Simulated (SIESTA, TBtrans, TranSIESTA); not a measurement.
# Green-function transport: 3 layers of Al in Nb(110), on the host's in-plane sites (partly relaxed at zero bias, lead layers held), part 2 of 2

Which level of theory is enough for the transmission of 3 layers of Al in Nb(110), on the host's in-plane sites (partly relaxed at zero bias, lead layers held)? The current runs along the third cell vector; the first and last atoms are layers of the leads.

SIESTA 5.4.2, TranSIESTA 5.4.2 and TBtrans 5.4.2; PBE, numerical atomic orbitals (DZP), PseudoDojo norm-conserving files converted to PSML; periodic bulk run (the session's first sound run).

So far, transmission at the Fermi level: step 5 (transmission at zero bias, case PBE, DZP) 0.684; step 8 (case energy shift 0.02 Ry) 0.691; step 10 (case basis SZP) 0.689.

## Step 11: The junction at zero bias, case functional LDA

This step: LDA, numerical atomic orbitals (DZP), PseudoDojo norm-conserving files converted to PSML; open system by non-equilibrium Green functions (TranSIESTA 5.4.2).

Changed here: functional LDA. The functional moves the levels of the channel against the Fermi level. The electrode was run again at this level first.

Input file DEV.fdf:

```
SystemLabel DEV
NumberOfAtoms 16
NumberOfSpecies 2
%block ChemicalSpeciesLabel
  1 41 Nb
  2 13 Al
%endblock ChemicalSpeciesLabel
LatticeConstant 1.0 Ang
%block LatticeVectors
  3.320000 0.000000 0.000000
  1.660000 2.347595 0.000000
  0.000000 0.000000 36.863912
%endblock LatticeVectors
AtomicCoordinatesFormat Ang
%block AtomicCoordinatesAndAtomicSpecies
  0.000000 0.000000 1.173797 1
  1.660000 0.000000 3.521392 1
  0.000000 0.000000 5.868986 1
  1.660000 0.000000 8.216581 1
  0.000000 0.000000 10.560609 1
  1.660000 0.000000 12.859435 1
  0.000000 0.000000 15.107590 2
  1.660000 0.000000 17.257872 2
  0.000000 0.000000 19.408862 2
  1.660000 0.000000 21.656208 1
  0.000000 0.000000 23.953881 1
  1.660000 0.000000 26.297213 1
  0.000000 0.000000 28.647331 1
  1.660000 0.000000 30.994926 1
  0.000000 0.000000 33.342520 1
  1.660000 0.000000 35.690115 1
%endblock AtomicCoordinatesAndAtomicSpecies
XC.Functional LDA
XC.Authors PW92
PAO.BasisSize DZP
PAO.EnergyShift 0.01 Ry
PAO.SplitNorm 0.15
Mesh.Cutoff 300 Ry
ElectronicTemperature 300 K
Spin non-polarized
MaxSCFIterations 200
SCF.MustConverge true
SCF.DM.Tolerance 0.002
SCF.H.Tolerance 0.03 eV
TS.SCF.DM.Tolerance 0.0001
TS.SCF.H.Tolerance 2.205e-04 Ry
SCF.Mixer.Method Pulay
SCF.Mixer.Weight 0.05
SCF.Mixer.History 10
WriteMullikenPop 1
%block kgrid.MonkhorstPack
  8 0 0 0.0
  0 10 0 0.0
  0 0 2 0.0
%endblock kgrid.MonkhorstPack
%block TS.Elecs
  Left
  Right
%endblock TS.Elecs
%block TS.Elec.Left
  HS ELEC.TSHS
  DM-init bulk
  chemical-potential Left
  semi-inf-direction -A3
  electrode-position 1
  bulk true
  Eta 0.0001 eV
  Out-of-core true
  tbt.Out-of-core false
%endblock TS.Elec.Left
%block TS.Elec.Right
  HS ELEC.TSHS
  DM-init bulk
  chemical-potential Right
  semi-inf-direction +A3
  electrode-position end -1
  bulk true
  Eta 0.0001 eV
  Out-of-core true
  tbt.Out-of-core false
%endblock TS.Elec.Right
%block TS.ChemPots
  Left
  Right
%endblock TS.ChemPots
%block TS.ChemPot.Left
  mu V/2
  contour.eq
    begin
      C-Left
      T-Left
    end
%endblock TS.ChemPot.Left
%block TS.Contour.C-Left
  part circle
  from -80.0 eV + V/2 to -10 kT + V/2
  points 40
  method g-legendre
%endblock TS.Contour.C-Left
%block TS.Contour.T-Left
  part tail
  from prev to inf
  points 10
  method g-fermi
%endblock TS.Contour.T-Left
%block TS.ChemPot.Right
  mu -V/2
  contour.eq
    begin
      C-Right
      T-Right
    end
%endblock TS.ChemPot.Right
%block TS.Contour.C-Right
  part circle
  from -80.0 eV - V/2 to -10 kT - V/2
  points 40
  method g-legendre
%endblock TS.Contour.C-Right
%block TS.Contour.T-Right
  part tail
  from prev to inf
  points 10
  method g-fermi
%endblock TS.Contour.T-Right
TS.Elecs.Neglect.Principal true
TS.Contours.Eq.Pole 2.5 eV
%block TS.Contours.nEq
  neq
%endblock TS.Contours.nEq
%block TS.Contour.nEq.neq
  part line
  from -|V|/2 - 5 kT to |V|/2 + 5 kT
  delta 0.02 eV
  method mid-rule
%endblock TS.Contour.nEq.neq
Diag.ParallelOverK true
SaveElectrostaticPotential true
DM.UseSaveDM true
SolutionMethod transiesta
TS.Voltage 0 eV
TS.SCF.dQ.Converge false
TS.Contours.nEq.Eta 0.005 eV
```

Started as:

```
OMP_NUM_THREADS=1 mpirun -n 4 siesta DEV.fdf > lda.scf0.out
```

Elapsed: 4.7 min, on 4 MPI ranks of Arm Neoverse V1, shared host; peak memory 1.1 GiB.

The open region is not held to a fixed charge; it ends 2.2e-4 electron under neutrality, which is small. The largest force on an atom between the electrode layers and over 3 Å from them is 0.65 eV/Å.

## Step 12: T(E) at 0 V, case functional LDA

This step: LDA, numerical atomic orbitals (DZP), PseudoDojo norm-conserving files converted to PSML; open system by non-equilibrium Green functions (TBtrans 5.4.2).

Input file TBT.fdf:

```
TS.Voltage 0 eV
%block TBT.k
  16 0 0 0.0
  0 18 0 0.0
  0 0 1 0.0
%endblock TBT.k
%block TBT.Contour.line
  from -1.02 eV to 1.02 eV
  delta 0.04 eV
  method mid-rule
%endblock TBT.Contour.line
TBT.T.Bulk true
TBT.DOS.Gf true
TBT.T.Eig 0
TBT.Elecs.Eta 0.0001 eV
%include DEV.fdf
```

Started as:

```
OMP_NUM_THREADS=1 mpirun -n 4 tbtrans TBT.fdf > lda.tbt0.out
```

Wall time 91 s (4 MPI ranks); peak memory 0.2 GiB.

One spin. The transmission by energy, zero at the Fermi level:

```csv
energy (eV),transmission
-1.000,0.373
-0.960,0.372
-0.880,0.393
-0.840,0.373
-0.800,0.360
-0.720,0.382
-0.680,0.420
-0.640,0.402
-0.560,0.438
-0.520,0.490
-0.440,0.530
-0.400,0.542
-0.360,0.596
-0.280,0.672
-0.240,0.704
-0.200,0.746
-0.120,0.768
-0.080,0.746
-0.040,0.719
0.000,0.691
0.040,0.673
0.080,0.656
0.120,0.628
0.200,0.568
0.240,0.548
0.280,0.543
0.360,0.500
0.400,0.476
0.440,0.407
0.520,0.376
0.560,0.365
0.640,0.338
0.680,0.333
0.720,0.333
0.800,0.341
0.840,0.342
0.880,0.337
0.960,0.335
1.000,0.327
```

The conductance is 0.695 G0, 1.6 % over that of the case PBE, DZP. Per area that is a resistance of 0.00145 Ω µm², or 0.921 fΩ m² once the contact resistance of the lead's 1.911 channels (thermal mean) is taken off.

## Step 13: Levels compared

This step: transmission of one junction over levels of basis, functional and code, with cost (SIESTA post-processed).

The levels are set side by side. They share one geometry, unless a row names other leads, so they differ by the settings that each row names.

Times from shared hosts; unsound rungs are left out. Ladder, by row:

```csv
level,program,"T at E_F, sum over listed spins",conductance (G0),r.m.s. of T(E) from the first row,"core-minutes, all zero-bias steps"
"PBE, DZP",TBtrans,0.6838,0.6838,0,27.75
energy shift 0.02 Ry,TBtrans,0.6912,0.6885,0.004914,26.95
basis SZP,TBtrans,0.6888,0.6895,0.008478,14.29
functional LDA,TBtrans,0.6909,0.6948,0.01059,25.99
```

1e-10 stands for smaller values and for energies where a level's lead has no channel. The transmission by energy, zero at the Fermi level:

```
energy (eV)  PBE, DZP  energy shift 0.02 Ry  basis SZP  functional LDA
     -1.000     0.362                 0.371      0.358           0.373
     -0.920     0.383                 0.380      0.385           0.390
     -0.840     0.363                 0.367      0.362           0.373
     -0.760     0.382                 0.365      0.378           0.384
     -0.680     0.406                 0.407      0.399           0.420
     -0.600     0.412                 0.412      0.414           0.419
     -0.520     0.480                 0.470      0.486           0.490
     -0.440     0.527                 0.531      0.537           0.530
     -0.360     0.586                 0.585      0.601           0.596
     -0.280     0.667                 0.673      0.680           0.672
     -0.200     0.737                 0.741      0.746           0.746
     -0.120     0.755                 0.760      0.765           0.768
     -0.040     0.708                 0.709      0.715           0.719
      0.000     0.684                 0.691      0.689           0.691
      0.040     0.658                 0.663      0.665           0.673
      0.120     0.615                 0.616      0.611           0.628
      0.200     0.551                 0.552      0.549           0.568
      0.280     0.526                 0.528      0.521           0.543
      0.360     0.496                 0.490      0.486           0.500
      0.440     0.403                 0.400      0.406           0.407
      0.520     0.368                 0.371      0.375           0.376
      0.600     0.342                 0.340      0.351           0.349
      0.680     0.326                 0.326      0.328           0.333
      0.760     0.330                 0.330      0.332           0.339
      0.840     0.336                 0.334      0.335           0.342
      0.920     0.326                 0.325      0.327           0.332
      1.000     0.320                 0.318      0.315           0.327
```

## Step 14: Self-consistent junction, 0 V: negf = false and bias = [0]

This step: PBE, numerical atomic orbitals (DZP), PseudoDojo norm-conserving files converted to PSML; periodic run of the junction (SIESTA 5.4.2).

Changed here: periodic cell. A periodic run needs no contour and no self-energies in its cycle; at zero bias it agrees with the open one where the leads screen well.

Edit DEV.fdf of step 11 so:

```diff
@@ -32,4 +32,4 @@
 %endblock AtomicCoordinatesAndAtomicSpecies
-XC.Functional LDA
-XC.Authors PW92
+XC.Functional GGA
+XC.Authors PBE
 PAO.BasisSize DZP
@@ -42,6 +42,4 @@
 SCF.MustConverge true
-SCF.DM.Tolerance 0.002
-SCF.H.Tolerance 0.03 eV
-TS.SCF.DM.Tolerance 0.0001
-TS.SCF.H.Tolerance 2.205e-04 Ry
+SCF.DM.Tolerance 0.0001
+SCF.H.Tolerance 0.001 eV
 SCF.Mixer.Method Pulay
@@ -139,5 +137,3 @@
 DM.UseSaveDM true
-SolutionMethod transiesta
-TS.Voltage 0 eV
-TS.SCF.dQ.Converge false
-TS.Contours.nEq.Eta 0.005 eV
+SolutionMethod diagon
+TS.HS.Save true
```

Started as:

```
OMP_NUM_THREADS=1 mpirun -n 4 siesta DEV.fdf > dzp.v0.scf0.out
```

The job ended after 2.4 min (4 MPI ranks; peak memory 1.2 GiB).

Counted from each run's Fermi level, the end layer's on-site energies lie 0.0020 eV from those of the bulk electrode, a small step on average. The largest force on an atom between the electrode layers is 0.52 eV/Å.

## Step 15: T(E) at 0 V: negf = false and bias = [0]

This step: PBE, numerical atomic orbitals (DZP), PseudoDojo norm-conserving files converted to PSML; Hamiltonian of the periodic cell between leads' self-energies (TBtrans 5.4.2).

Edit TBT.fdf of step 12 so:

```diff
@@ -1,2 +1,3 @@
 TS.Voltage 0 eV
+TBT.HS DEV.TSHS
 %block TBT.k
```

Started as:

```
OMP_NUM_THREADS=1 mpirun -n 4 tbtrans TBT.fdf > dzp.v0.tbt0.out
```

Wall time 93 s (4 MPI ranks); peak memory 0.23 GiB.

One spin. Table of transmission by energy, zero at the Fermi level:

| energy (eV) | transmission |
| --- | --- |
| -1.000 | 0.362 |
| -0.920 | 0.384 |
| -0.800 | 0.366 |
| -0.720 | 0.381 |
| -0.600 | 0.411 |
| -0.520 | 0.481 |
| -0.440 | 0.526 |
| -0.320 | 0.622 |
| -0.240 | 0.690 |
| -0.160 | 0.750 |
| -0.120 | 0.758 |
| -0.040 | 0.709 |
| 0.000 | 0.687 |
| 0.040 | 0.661 |
| 0.160 | 0.597 |
| 0.240 | 0.529 |
| 0.320 | 0.511 |
| 0.440 | 0.401 |
| 0.520 | 0.366 |
| 0.600 | 0.341 |
| 0.720 | 0.321 |
| 0.800 | 0.331 |
| 0.920 | 0.324 |
| 1.000 | 0.318 |

The conductance is 0.686 G0, within 0.5 % of that of the case PBE, DZP. By hand: Mott's formula S = −(π²k²T/3e) d ln T/dE has the factor 7.33 µV/K × eV at 300 K; T(−0.05 eV) = 0.7165 and T(+0.05 eV) = 0.6564 give a slope of -0.875 per eV and S ≈ 6.41 µV/K, against 6.18 from the full integral. Per area that is a resistance of 0.00147 Ω µm², or 0.935 fΩ m² once the contact resistance of the lead's 1.896 channels (thermal mean) is taken off.

## Step 16: Results

| Item | Value |
| --- | --- |
| conductance, PBE, DZP | 0.684 G₀ |
| conductance, energy shift 0.02 Ry | 0.689 G₀ |
| conductance, basis SZP | 0.689 G₀ |
| conductance, functional LDA | 0.695 G₀ |
| conductance, periodic cell, no harm here | 0.686 G₀ |

**Reading.** The conductance is 0.684 G0 by PBE, DZP and spans 0.684 (PBE, DZP) to 0.695 G0 (functional LDA) over the 4 levels of the ladder counted here; side tests aren't counted. So the choice hardly matters here. In the case PBE, DZP the junction passes 36 % of what the lead's channels allow. Among rungs that give a conductance the cost spans 14 to 28 core-minutes on shared hosts, where costs within about 30 % count as alike and the number of cycles enters too; among the ladder's rungs the cheapest within 10 % of the conductance by PBE, DZP is basis SZP, a match at the Fermi level that need not hold over the whole curve. The relaxation did not reach its force limit, so the geometry of all these runs is only partly relaxed. The transverse mesh and the energy step were not refined, so the conductance is not shown to be converged. TranSIESTA warns that the electrodes have fewer than the 20 k-points along the current that it recommends. The film keeps the host's in-plane lattice and layer stacking, a strained phase that need not be stable. bcc stacking is not the stable structure of Al, so the film is a hypothetical or metastable phase. Of the session's 19 records, 5 are not shown: repeated electrode runs and relaxations, cycles of the same form as earlier ones, some side tests of settings, or summaries that rest on unsound runs.

[Logs are printed without paths, hosts, clocks, repeated set-up lines and the standing remarks that a program may print on its own settings, such as how far it seeks lower states.]

[Hosts, paths, dates, database ids (printed as entryN), source tags and the programs' standing remarks are cut or masked in the printed files.]
